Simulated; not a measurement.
The electronic bands computed for TaSi2As4 bilayer, AB.

Method: plane-wave DFT, PBE-D3(BJ), built-in PAW. Run with cutoff 420 eV, 18×18×1 k-mesh, Fermi-Dirac occupations, smearing width 0.02585 eV, 2 layers, stack TaSi2As4 bilayer (AB), PAW set soft 2. The program's warnings: xc potential rough in thin density. The first relaxation ran with spin and lost its moment, and the later runs have none; other magnetic states were not tried. Spin-orbit coupling is left out, which matters for the bands of elements this heavy. The outer anions sit over the metal atoms, one of several polytypes of such layers and not the lowest for every compound.

The electronic bands at the labelled points (eV, zero at the Fermi level):

```tsv
point	band 77	band 78	band 79	band 80	band 81	band 82	band 83	band 84
Γ	-0.27	-0.27	-0.26	-0.26	0.22	0.68	2.29	2.31
halfway	-1.11	-1.04	-1.03	-0.95	-0.12	-0.08	1.64	1.87
M	-1.72	-1.64	-0.66	-0.63	-0.31	-0.29	1.20	1.35
halfway	-1.75	-1.56	-1.20	-1.06	0.14	0.17	1.62	1.74
K	-1.74	-1.72	-0.89	-0.88	0.72	0.75	1.41	1.58
halfway	-1.22	-1.12	-1.08	-0.93	-0.07	-0.05	2.18	2.19
Γ	-0.27	-0.27	-0.26	-0.26	0.22	0.68	2.29	2.31
```

Q: Read off the main features.

An even count of 162 valence electrons could fill 81 bands, but bands overlap in energy here, so the system is a metal. Of the bands kept, 2 cross the Fermi level on this path.

Measured cost of this study's runs, whether or not they are used above (TaSi2As4, 14 atoms, cutoff 420 eV), all on 4 threads of Arm Neoverse V1, shared host:

| run | level | k-mesh | runs | wall time |
| --- | --- | --- | --- | --- |
| cell relaxation | PBE-D3(BJ), spin-polarised | 12×12×1 | 1 | 21 min |
| SCF, bands and DOS | PBE-D3(BJ) | 18×18×1 | 2 | 2.9 to 3.1 min each |
| SCF and bands | PBE-D3(BJ) | 18×18×1 | 3 | 2.3 to 2.4 min each |
| SCF and bands (altered settings) | PBE-D3(BJ) | 18×18×1 | 1 | 3 min |

[Logs are printed without paths, hosts, clocks, repeated set-up lines and the standing remarks that a program may print on its own settings, such as how far it seeks lower states.]

[Hosts, paths, dates, database ids (printed as entryN), source tags and the programs' standing remarks are cut or masked in the printed files.]

[Maps of the electrostatic potential energy from the program leave out the sawtooth potential of an applied field or a dipole correction, so their vacuum need not be flat; planar profiles and work functions include it.]
